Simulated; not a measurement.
Some values are withheld and marked by numbers in brackets.

CdBr2 (model cell, started as rutile): from the cell to its phonons. The structure is tetragonal, space group P4_2/mnm (No. 136). The conventional cell has a = 6.828 Å, b = 6.828 Å, c = 4.082 Å, α = 90.00°, β = 90.00°, γ = 90.00°. Nearest to Cd lie 6 Br at 2.75 to 2.98 Å. Nearest to Br lie 3 Cd at 2.75 to 2.98 Å. Farther neighbours and most contacts between anions are not listed. The calculation used DFT PBE, scalar-relativistic, plane waves, PAW, with cutoff 420 eV, 4×4×6 k-mesh, 1×1×2 q-mesh, fixed occupations in one of its runs. The space group (within 0.01 Å) is P4_2/mnm and the volume per atom is 31.7 Å³. The gap on the k-mesh is 1.56 eV and the highest optical mode at the zone centre (no LO-TO term) is [2]. The top of the zone-centre spectrum with the field is [1] and the lowest optical zone-centre mode is -9.6 cm⁻¹. The mean high-frequency dielectric constant is 4.46, the largest Born charge (third of the trace) is 2.70 e and the lowest mode on the q mesh (acoustic modes at Γ apart) is -9.6 cm⁻¹. The imaginary modes on the 1×1×2 q mesh are one or more, weakly. It took 2 runs, 3 min in all on 8 threads of Arm Neoverse V2, shared host (the runs of this entry). The structure was built from a prototype and need not be the compound's stable phase. The program's warnings: phonon interpolation lacks quadrupole term and vibrations at or below zero. The q mesh is too sparse to interpolate, so only the solved wavevectors are given. The program warns that the interpolation holds no quadrupole term, so branches close to Γ can be off in this crystal. The starting cell was built on a prototype and not taken from a measurement, so the phase need not exist. With the field response the log warns that the k mesh is coarse for the force constants too, so the frequencies may not be converged. An optical mode within 15 cm⁻¹ of zero is at the mercy of small errors in the force constants, and even its sign is uncertain. These are harmonic frequencies at zero temperature: anharmonic shifts, linewidths and thermal expansion are left out.

**Question.** What are the withheld values?

[1] top of the zone-centre spectrum with the field (CdBr2 (model cell, started as rutile)): 178 cm⁻¹. With the macroscopic field of the longitudinal modes the top of the zone-centre spectrum lies at 178 cm⁻¹, against 160 cm⁻¹ without it.
[2] highest optical mode at the zone centre (no LO-TO term) (CdBr2 (model cell, started as rutile)): 160 cm⁻¹. Without the field, the optical modes at Γ span -10 to 160 cm⁻¹ (negative means imaginary).

[Hosts, paths, dates, database ids (printed as entryN), source tags and the programs' standing remarks are cut or masked in the printed files.]
